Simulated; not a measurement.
# MoS2/WS2: band offsets and transmission through a thin layer, part 2 of 2

Is the second crystal in MoS2/WS2 a barrier for electrons, for holes, or both? The lead is MoS2 2H layers and the layer set into it WS2 2H layers, on a common net of side 3.17 Å (+0.0 % and +0.0 % against typed lattice constants near PBE's). Layer spacings come from each crystal relaxed along the normal on that net, and the joins take the mean spacing. The first steps treat the bulk crystals alone.

PBE+D3(BJ) DFT, plane waves, PAW files (the session's first sound run).

So far, slowest decay in the lead, at its filling level (Å⁻¹): step 6 (T(E) of the stack, stack MoS2 24 / WS2 6, barrier thickness …) 0.196.

### Step 7. T(E) of the stack, stack MoS2 24 / WS2 12, barrier thickness 24.24 Å

System of this step: MoS2 (24) / WS2 (12). The cell holds 36 atoms: 24 S, 8 Mo and 4 W. Its edges and angles: a = 3.170 Å, b = 3.170 Å, c = 72.510 Å, α = 90.0°, β = 90.0°, γ = 120.0°. Regions: 0: MoS2, 24 atoms (16 S and 8 Mo); 1: WS2, 12 atoms (8 S and 4 W). The structure's axis is c.

A thicker layer on the same net, with the same lead.

input.yaml

```yaml
crystal:
  lattice:
    - [3.17, 0.0, 0.0]
    - [-1.585, 2.74530053, 0.0]
    - [0.0, 0.0, 72.5097100052]
  atoms:
    - { symbol: S, position: [0.3333333333, 0.6666666667, 0.0] }
    - { symbol: Mo, position: [0.0, 0.0, 0.0214985638] }
    - { symbol: S, position: [0.3333333333, 0.6666666667, 0.0429971277] }
    - { symbol: S, position: [0.0, 0.0, 0.0831973817] }
    - { symbol: Mo, position: [0.3333333333, 0.6666666667, 0.1046959455] }
    - { symbol: S, position: [0.0, 0.0, 0.1261945094] }
    - { symbol: S, position: [0.3333333333, 0.6666666667, 0.1663947634] }
    - { symbol: Mo, position: [0.0, 0.0, 0.1878933273] }
[... 24 atom lines left out ...]
    - { symbol: S, position: [0.3333333333, 0.6666666667, 0.8761306376] }
    - { symbol: S, position: [0.0, 0.0, 0.9164586352] }
    - { symbol: W, position: [0.3333333333, 0.6666666667, 0.9380972547] }
    - { symbol: S, position: [0.0, 0.0, 0.9597358741] }
kpoints:
  mp_grid: { grid: [12, 12, 1] }
scf:
  occupations: { method: fermi_dirac, width: 0.02585 }
  max_iter: 120
hamiltonian:
  xc: pbe
output:
  eigenvalues: true
  transmission:
    leads: [[9, 15]]
    kpoints: [[0.0, 0.0], [0.1771, 0.1771]]
    e_range: [-1.88, 2.42]
    de: 0.05
  write_potential: true
  write_density: true
  volumetric_format: npy
  elf: true
```

The run is started by

```sh
$ dft run input.yaml --threads 8 --pin off --max-ram 20480MiB --backend cpu --events-out ev --progress --plain --runs-dir out
```

Elapsed: 29 s, on 8 threads of Intel Xeon at 2.70GHz, shared host; peak memory 5.3 GiB; 3.5 min of CPU time.

This step gave:

* free energy: -102867.4314 eV
* Fermi energy: 11.93 eV

One spin. Table of transmission, mean over the listed wavevectors by energy, zero at the Fermi level:

energy (eV), transmission, mean over the listed wavevectors and a bar:
```
   -1.780      0.376 #######################
   -1.580      0.000 
   -1.380      0.320 ###################
   -1.180      0.434 ##########################
   -0.980      0.499 ##############################
   -0.780      0.445 ###########################
   -0.580      0.499 ##############################
   -0.380      0.000 
   -0.180      0.000 
    0.020      0.000 
    0.220      0.000 
    0.420      0.002 
    0.620      0.160 ##########
    0.720      0.497 ##############################
    0.820      0.409 #########################
    0.970      0.496 ##############################
    1.020      0.490 #############################
    1.220      0.002 
    1.320      0.500 ##############################
    1.420      0.000 
    1.620      0.000 
    1.820      0.020 #
    2.020      0.000 
    2.220      0.000 
    2.420      0.000
```

Valence density in the ca plane at fractional y = 0.667, with atoms of S and Mo and W within 0.2 Å of it. It is the smooth field of the valence electrons, not physical close to the nuclei.

Ten steps, logarithmic in the rise over the least value, from '0' (0.0 e/Å³) to '9' (6.4 e/Å³), each cell a mean:
```
23345533221000234443333444421001223345543221
23345533221000234443333444431000122345533221
44444444443100133444444444320012344444444443
65533345655310012346887533210024565543345655
46543356556420001358999632100135645543356556
45543356456420001358999632100135645543356546
66533355665310012346887532210134566543345665
44444444443100123444554444320013444444444443
```
Columns run along c (16.0 Å, from fractional 0.00 to 0.22 of the cell), rows up along a (3.2 Å). Atoms in or near the plane, at fractional coordinates: S at (0.04, 0.33), Mo at (0.10, 0.33), S at (0.17, 0.33), S at (0.21, 0.33).

ELF in the ca plane at fractional y = 0.667, with atoms of S and Mo and W within 0.2 Å of it. It is the smooth field of the valence electrons, not physical close to the nuclei.

Ten even steps from '0' (0.03) to '9' (0.93), each cell a mean:
```
26787642236787730012331232123210015777753235
26887642236788730001221232112210015787753235
04677422224676410267774222367764103677632223
01243246742343101798887412688898400234236752
00011376674110004996147523662389710012265365
00011376574110004995037423661289810012265266
00233257752332102898787422687799500134236763
03566423323666410377875222368875102566522323
```
Columns run along c (16.0 Å, from fractional 0.57 to 0.79 of the cell), rows up along a (3.2 Å). Atoms in or near the plane, at fractional coordinates: Mo at (0.60, 0.33), S at (0.67, 0.33), S at (0.71, 0.33), W at (0.77, 0.33).

Electrostatic potential energy in the ca plane at fractional y = 0.667, with atoms of S and Mo and W within 0.2 Å of it. With pseudopotentials it is smooth inside the atoms' cores, unlike the true potential.

Values in eV, 5 rows by 16 columns, each cell a mean:
```
 13   5  10  10   5  14  15  12  -1  -1  13  15  13   5  10  10
 14   8   2   4   9  14  14   6   4   4   6  14  14   9   3   1
 15  11 -33 -27  12  15   4 -22   5   5 -22   4  15  12 -26 -32
 16  10 -40 -34  12  16   0 -24   3   3 -24   0  16  12 -32 -39
 14  10  -9  -6  10  15  11  -3   6   5  -3  11  15  10  -6  -9
```
Columns run along c (16.0 Å, from fractional 0.57 to 0.79 of the cell; values clipped at the 3rd and 97th percentile), rows up along a (3.2 Å). Atoms in or near the plane, at fractional coordinates: Mo at (0.60, 0.33), S at (0.67, 0.33), S at (0.71, 0.33), W at (0.77, 0.33).

At the listed wavevectors the lead's channels close after -0.43 eV and open again at +0.37 eV (grid energies). At +0.57 eV, 0.2 eV over the upper of these grid energies, the mean transmission is 0.052, and at -0.63 eV it is 0.49.

### Step 8. T(E) of the stack, stack MoS2 24 / WS2 18, barrier thickness 36.37 Å

System of this step: MoS2 (24) / WS2 (18). The cell holds 42 atoms: 28 S, 8 Mo and 6 W. Cell: a = 3.170 Å, b = 3.170 Å, c = 84.634 Å, α = 90.0°, β = 90.0°, γ = 120.0°. Regions: 0: MoS2, 24 atoms (16 S and 8 Mo); 1: WS2, 18 atoms (12 S and 6 W). The structure's axis is c.

input.yaml

```yaml
crystal:
  lattice:
    - [3.17, 0.0, 0.0]
    - [-1.585, 2.74530053, 0.0]
    - [0.0, 0.0, 84.6340929222]
  atoms:
    - { symbol: S, position: [0.3333333333, 0.6666666667, 0.0] }
    - { symbol: Mo, position: [0.0, 0.0, 0.0184187551] }
    - { symbol: S, position: [0.3333333333, 0.6666666667, 0.0368375102] }
    - { symbol: S, position: [0.0, 0.0, 0.071278817] }
    - { symbol: Mo, position: [0.3333333333, 0.6666666667, 0.0896975721] }
    - { symbol: S, position: [0.0, 0.0, 0.1081163272] }
    - { symbol: S, position: [0.3333333333, 0.6666666667, 0.142557634] }
    - { symbol: Mo, position: [0.0, 0.0, 0.1609763891] }
[... 30 atom lines left out ...]
    - { symbol: S, position: [0.3333333333, 0.6666666667, 0.8938757274] }
    - { symbol: S, position: [0.0, 0.0, 0.9284264778] }
    - { symbol: W, position: [0.3333333333, 0.6666666667, 0.9469652246] }
    - { symbol: S, position: [0.0, 0.0, 0.9655039714] }
kpoints:
  mp_grid: { grid: [12, 12, 1] }
scf:
  occupations: { method: fermi_dirac, width: 0.02585 }
  max_iter: 120
hamiltonian:
  xc: pbe
output:
  eigenvalues: true
  transmission:
    leads: [[9, 15]]
    kpoints: [[0.0, 0.0], [0.1771, 0.1771]]
    e_range: [-1.88, 2.42]
    de: 0.05
  write_potential: true
  write_density: true
  volumetric_format: npy
```

Elapsed: 48 s, on 8 threads; peak memory 6.9 GiB; 5.2 min of CPU time.

At the listed wavevectors the lead's channels close after -0.43 eV and open again at +0.37 eV (grid energies). At +0.57 eV, 0.2 eV over the upper of these grid energies, the mean transmission is 0.022, and at -0.63 eV it is 0.48. In the worse lead the potential repeats within 0.1 meV, which the program lets pass.

### Step 9. Transmission through the layer, stack MoS2 24 / WS2 24, barrier thickness 48.49 Å

System of this step: MoS2 (24) / WS2 (24). The cell holds 48 atoms: 32 S, 8 Mo and 8 W. Cell: a = 3.170 Å, b = 3.170 Å, c = 96.758 Å, α = 90.0°, β = 90.0°, γ = 120.0°. Regions: 0: MoS2, 24 atoms (16 S and 8 Mo); 1: WS2, 24 atoms (16 S and 8 W). The structure's axis is c.

input.yaml

```yaml
crystal:
  lattice:
    - [3.17, 0.0, 0.0]
    - [-1.585, 2.74530053, 0.0]
    - [0.0, 0.0, 96.7584758392]
  atoms:
    - { symbol: S, position: [0.3333333333, 0.6666666667, 0.0] }
    - { symbol: Mo, position: [0.0, 0.0, 0.0161107812] }
    - { symbol: S, position: [0.3333333333, 0.6666666667, 0.0322215623] }
    - { symbol: S, position: [0.0, 0.0, 0.0623471791] }
    - { symbol: Mo, position: [0.3333333333, 0.6666666667, 0.0784579602] }
    - { symbol: S, position: [0.0, 0.0, 0.0945687414] }
    - { symbol: S, position: [0.3333333333, 0.6666666667, 0.1246943582] }
    - { symbol: Mo, position: [0.0, 0.0, 0.1408051393] }
[... 36 atom lines left out ...]
    - { symbol: S, position: [0.3333333333, 0.6666666667, 0.9071736975] }
    - { symbol: S, position: [0.0, 0.0, 0.9373950439] }
    - { symbol: W, position: [0.3333333333, 0.6666666667, 0.9536107812] }
    - { symbol: S, position: [0.0, 0.0, 0.9698265184] }
kpoints:
  mp_grid: { grid: [12, 12, 1] }
scf:
  occupations: { method: fermi_dirac, width: 0.02585 }
  max_iter: 120
hamiltonian:
  xc: pbe
output:
  eigenvalues: true
  transmission:
    leads: [[9, 15]]
    kpoints: [[0.0, 0.0], [0.1771, 0.1771]]
    e_range: [-1.88, 2.42]
    de: 0.05
  write_potential: true
  write_density: true
  volumetric_format: npy
```

It took 56 s on 8 threads; peak memory 8.9 GiB; 7.2 min of CPU time.

At the listed wavevectors the lead's channels close after -0.48 eV and open again at +0.37 eV (grid energies). At +0.57 eV, 0.2 eV over the upper of these grid energies, the mean transmission is 0.013, and at -0.68 eV it is 0.43. In the worse lead the potential repeats within 0.1 meV, which the program lets pass.

### Step 10. Transmission through the layer, stack MoS2 24 / WS2 30, barrier thickness 60.62 Å

System of this step: MoS2 (24) / WS2 (30). The cell holds 54 atoms: 36 S, 8 Mo and 10 W. Its edges and angles: a = 3.170 Å, b = 3.170 Å, c = 108.883 Å, α = 90.0°, β = 90.0°, γ = 120.0°. Regions: 0: MoS2, 24 atoms (16 S and 8 Mo); 1: WS2, 30 atoms (20 S and 10 W). The structure's axis is c.

input.yaml

```yaml
crystal:
  lattice:
    - [3.17, 0.0, 0.0]
    - [-1.585, 2.74530053, 0.0]
    - [0.0, 0.0, 108.8828587562]
  atoms:
    - { symbol: S, position: [0.3333333333, 0.6666666667, 0.0] }
    - { symbol: Mo, position: [0.0, 0.0, 0.0143168047] }
    - { symbol: S, position: [0.3333333333, 0.6666666667, 0.0286336095] }
    - { symbol: S, position: [0.0, 0.0, 0.0554046623] }
    - { symbol: Mo, position: [0.3333333333, 0.6666666667, 0.0697214671] }
    - { symbol: S, position: [0.0, 0.0, 0.0840382718] }
    - { symbol: S, position: [0.3333333333, 0.6666666667, 0.1108093246] }
    - { symbol: Mo, position: [0.0, 0.0, 0.1251261294] }
[... 42 atom lines left out ...]
    - { symbol: S, position: [0.3333333333, 0.6666666667, 0.9175101421] }
    - { symbol: S, position: [0.0, 0.0, 0.9443662648] }
    - { symbol: W, position: [0.3333333333, 0.6666666667, 0.9587763385] }
    - { symbol: S, position: [0.0, 0.0, 0.9731864122] }
kpoints:
  mp_grid: { grid: [12, 12, 1] }
scf:
  occupations: { method: fermi_dirac, width: 0.02585 }
  max_iter: 120
hamiltonian:
  xc: pbe
output:
  eigenvalues: true
  dos: { projected: true, e_range: [-5, 7], de: 0.05 }
  transmission:
    leads: [[9, 15]]
    kpoints: [[0.0, 0.0], [0.1771, 0.1771]]
    e_range: [-1.88, 2.42]
    de: 0.05
  write_potential: true
  write_density: true
  volumetric_format: npy
checkpoint:
  write: b30.run
  compress: false
  write_wavefunctions: false
```

Wall time 81 s (8 threads); peak memory 11 GiB.

At the listed wavevectors the lead's channels close after -0.48 eV and open again at +0.37 eV (grid energies). At +0.57 eV, 0.2 eV over the upper of these grid energies, the mean transmission is 0.0097, and at -0.68 eV it is 0.44. In the worse lead the potential repeats within 0.1 meV, which the program lets pass.

### Step 11. Comparing the runs

Times are for 8 threads of Intel Xeon at 2.70GHz, shared host. Results by setting:

| no. | barrier thickness (Å) | potential step in the lower lead (meV) | time | memory (GiB) |
| --- | --- | --- | --- | --- |
| 1 | 12.12 | 0 | 20 s | 3.9 |
| 2 | 24.24 | 0 | 29 s | 5.3 |
| 3 | 36.37 | 0.1 | 48 s | 6.9 |
| 4 | 48.49 | 0.1 | 56 s | 8.9 |
| 5 | 60.62 | 0.1 | 81 s | 11 |

The runs together. Transmission, mean over the listed wavevectors against energy, zero at the Fermi level:

| energy (eV) | 12.12 | 24.24 | 36.37 | 48.49 | 60.62 |
| --- | --- | --- | --- | --- | --- |
| -1.780 | 0.460 | 0.376 | 0.301 | 0.250 | 0.219 |
| -1.580 | 0 | 0 | 0 | 0 | 0 |
| -1.380 | 0.417 | 0.320 | 0.300 | 0.363 | 0.481 |
| -1.180 | 0.430 | 0.434 | 0.499 | 0.424 | 0.457 |
| -0.980 | 0.441 | 0.499 | 0.447 | 0.489 | 0.460 |
| -0.780 | 0.466 | 0.445 | 0.472 | 0.500 | 0.477 |
| -0.580 | 0.500 | 0.499 | 0.494 | 0.482 | 0.463 |
| -0.380 | 0 | 0 | 0 | 0 | 0 |
| -0.180 | 0 | 0 | 0 | 0 | 0 |
| 0.020 | 0 | 0 | 0 | 0 | 0 |
| 0.220 | 0 | 0 | 0 | 0 | 0 |
| 0.420 | 0.0479 | 0.00229 | 1.0e-4 | 4.7e-6 | 2.2e-7 |
| 0.620 | 0.228 | 0.160 | 0.336 | 0.374 | 0.211 |
| 0.820 | 0.425 | 0.409 | 0.472 | 0.493 | 0.431 |
| 0.970 | 0.498 | 0.496 | 0.495 | 0.494 | 0.494 |
| 1.020 | 0.499 | 0.490 | 0.473 | 0.451 | 0.428 |
| 1.220 | 0 | 0.00192 | 0.00238 | 0.0240 | 0.00200 |
| 1.320 | 0.0254 | 0.500 | 0.0985 | 0.384 | 0.118 |
| 1.420 | 0 | 0 | 0 | 0 | 0 |
| 1.620 | 0 | 0 | 0 | 0 | 0 |
| 1.820 | 0.306 | 0.0197 | 0.184 | 0.0970 | 0.0946 |
| 1.920 | 1.01 | 0.0802 | 0.0274 | 0.0677 | 0.0882 |
| 2.020 | 0 | 0 | 0 | 0 | 0 |
| 2.220 | 0 | 0 | 0 | 0 | 0 |
| 2.420 | 0 | 0 | 0 | 0 | 0 |

### Step 12. Aligning the bands

This step: Band offsets by the line-up of averaged potentials, PBE DFT, plane waves, PAW files.

The middles of both crystals in the thickest stack are taken as bulk-like. The averaged potential there ties each bulk run's band edges to one scale.

align.yaml

```yaml
offset:
  left:
    bulk: { run: MoS2.run }
    window: [13.072, 29.161]
    period: 12.0652
  right: { bulk: { run: WS2.run }, window: [65.44, 85.646], period: 12.1244 }
  interface: { run: b30.run, axis: 3 }
```

The run is started by

```sh
$ dft align-bands align.yaml -- --threads 8 --pin off
```

Wall time 12 s (8 threads).

This step gave:

```
valence-band offset                            : 0.1301 eV
conduction-band offset                         : 0.2514 eV
line-up of the mean potentials                 : 0.02916 eV
climb of the potential across the left window  : -5.83e-5 eV
climb of the potential across the right window : -6.95e-6 eV
```

The valence offset is +0.13 eV. Inside the windows the averaged potential varies by 1.0e-4 eV at most, within the program's limit of 0.03 eV. By hand: the valence edge lies +6.387 eV from the mean potential in the first crystal and +6.488 eV in the second, and the means differ by +0.029 eV across the join, so the offset is (+6.488) − (+6.387) + (+0.029) = +0.130 eV.

### Step 13. The alignment as a diagram

This step: Band alignment, PBE DFT, plane waves, PAW files.

No new run: the edges on one scale.

The band alignment (eV, zero at the valence edge of the left side):

|  | conduction bottom | valence top |
| --- | --- | --- |
| MoS2 (PBE) | 0.76 | 0.00 |
| WS2 (PBE) | 1.01 | 0.13 |

### Step 14. Relaxing the interfaces

This step: PBE+D3(BJ) DFT, plane waves, PAW files.

The stack is relaxed at a fixed cell, since the spacings at the joins were only estimated. The total length stays as laid. The atoms in the middle of the lead are held.

Changes to input.yaml since step 10:

```diff
@@ -63,3 +63,3 @@
 scf:
-  occupations: { method: fermi_dirac, width: 0.02585 }
+  occupations: { method: fixed }
   max_iter: 120
@@ -67,16 +67,9 @@
   xc: pbe
+  dispersion: d3bj
 output:
-  eigenvalues: true
-  dos: { projected: true, e_range: [-5, 7], de: 0.05 }
-  transmission:
-    leads: [[9, 15]]
-    kpoints: [[0.0, 0.0], [0.1771, 0.1771]]
-    e_range: [-1.88, 2.42]
-    de: 0.05
-  write_potential: true
-  write_density: true
-  volumetric_format: npy
-checkpoint:
-  write: b30.run
-  compress: false
-  write_wavefunctions: false
+  eigenvalues: false
+  forces: true
+relax:
+  f_tol: 0.03
+  max_steps: 40
+  constraints: [{ sites: [6, 7, 8, 9, 10, 11, 12, 13, 14, 15, 16, 17] }]
```

The run is started by

```sh
$ dft run input.yaml --threads 8 --pin off --max-ram 20480MiB --backend cpu --events-out ev --progress --plain --runs-dir out
```

Run time: 78 s. Hardware: 8 threads; peak memory 11 GiB.

No atom moved by 0.005 Å in the relaxation.

Numbers from this step:

* free energy: -176038.9364 eV
* Fermi energy: 11.74 eV

The largest force component on a free atom ends at 0.0043 eV/Å.

### Step 15. T(E) with relaxed joins, stack MoS2 24 / WS2 30, barrier thickness 60.62 Å

This step: PBE DFT, plane waves, PAW files; ballistic transmission by layer matching, the first crystal as both leads.

T(E) again on the relaxed positions.

Changes to input.yaml since step 14:

```diff
@@ -63,3 +63,3 @@
 scf:
-  occupations: { method: fixed }
+  occupations: { method: fermi_dirac, width: 0.02585 }
   max_iter: 120
@@ -67,9 +67,15 @@
   xc: pbe
-  dispersion: d3bj
 output:
-  eigenvalues: false
-  forces: true
-relax:
-  f_tol: 0.03
-  max_steps: 40
-  constraints: [{ sites: [6, 7, 8, 9, 10, 11, 12, 13, 14, 15, 16, 17] }]
+  eigenvalues: true
+  transmission:
+    leads: [[9, 15]]
+    kpoints: [[0.0, 0.0], [0.1771, 0.1771]]
+    e_range: [-1.88, 2.42]
+    de: 0.05
+  write_potential: true
+  write_density: true
+  volumetric_format: npy
+checkpoint:
+  write: relaxed.run
+  compress: false
+  write_wavefunctions: false
```

The job ended after 67 s (8 threads; peak memory 11 GiB; 8.6 min of CPU time).

This step gave:

| Property | Result |
| --- | --- |
| free energy | -176015.6134 eV |
| Fermi energy | 12.05 eV |

One spin. Table of transmission, mean over the listed wavevectors by energy, zero at the Fermi level:

| energy (eV) | transmission, mean over the listed wavevectors |
| --- | --- |
| -1.88 | 0.443 |
| -1.78 | 0.219 |
| -1.63 | 0 |
| -1.53 | 0 |
| -1.43 | 0.298 |
| -1.28 | 0.407 |
| -1.18 | 0.457 |
| -1.13 | 0.500 |
| -1.08 | 0.473 |
| -0.93 | 0.498 |
| -0.83 | 0.446 |
| -0.73 | 0.493 |
| -0.58 | 0.463 |
| -0.48 | 0.443 |
| -0.38 | 0 |
| -0.23 | 0 |
| -0.13 | 0 |
| -0.03 | 0 |
| 0.02 | 0 |
| 0.12 | 0 |
| 0.22 | 0 |
| 0.32 | 0 |
| 0.42 | 2.2e-7 |
| 0.57 | 0.00973 |
| 0.67 | 0.417 |
| 0.77 | 0.446 |
| 0.87 | 0.491 |
| 0.92 | 0.423 |
| 0.97 | 0.494 |
| 1.02 | 0.428 |
| 1.12 | 0.416 |
| 1.27 | 0.00121 |
| 1.37 | 0 |
| 1.47 | 0 |
| 1.62 | 0 |
| 1.72 | 1.0e-4 |
| 1.82 | 0.0946 |
| 1.97 | 7.5e-9 |
| 2.07 | 0 |
| 2.17 | 0 |
| 2.32 | 0 |
| 2.42 | 0 |

At the listed wavevectors the lead's channels close after -0.48 eV and open again at +0.37 eV (grid energies). At +0.57 eV, 0.2 eV over the upper of these grid energies, the mean transmission is 0.0097, and at -0.68 eV it is 0.44. In the worse lead the potential repeats within 0.1 meV, which the program lets pass.

### Step 16. Band offsets on the relaxed joins

This step: Band offsets by the line-up of averaged potentials, PBE DFT, plane waves, PAW files.

The spacings at the joins set the interface dipole, so the alignment is repeated on the relaxed stack.

align.yaml

```yaml
offset:
  left:
    bulk: { run: MoS2.run }
    window: [13.072, 29.161]
    period: 12.0652
  right: { bulk: { run: WS2.run }, window: [65.44, 85.646], period: 12.1244 }
  interface: { run: relaxed.run, axis: 3 }
```

The run is started by

```sh
$ dft align-bands align.yaml -- --threads 8 --pin off
```

Run time: 0.68 s. Hardware: 8 threads.

The valence offset is +0.13 eV. Inside the windows the averaged potential varies by 1.0e-4 eV at most, within the program's limit of 0.03 eV. By hand: the valence edge lies +6.387 eV from the mean potential in the first crystal and +6.488 eV in the second, and the means differ by +0.029 eV across the join, so the offset is (+6.488) − (+6.387) + (+0.029) = +0.130 eV.

### Step 17. Summary of results

```yaml
valence_band_offset_barrier_less_lead: 0.130 eV
conduction_band_offset_barrier_less_lead: 0.251 eV
valence_band_offset_relaxed_joins: 0.130 eV
conduction_band_offset_relaxed_joins: 0.251 eV
```

**Reading.** On joins as laid the valence offset is +0.13 eV and the conduction offset +0.25 eV. The gaps are staggered (type II): the layer blocks electrons and collects holes. The offsets join the lowest edges, whatever their valley, so carriers of one wavevector can meet a higher barrier. On relaxed joins the offsets are +0.13 and +0.25 eV, of the same type. A semilocal functional narrows gaps, and that error enters the offsets. The transmission is the mean over the listed wavevectors alone, without spin-orbit coupling.

[Logs are printed without paths, hosts, clocks, repeated set-up lines and the standing remarks that a program may print on its own settings, such as how far it seeks lower states.]

[Hosts, paths, dates, database ids (printed as entryN), source tags and the programs' standing remarks are cut or masked in the printed files.]
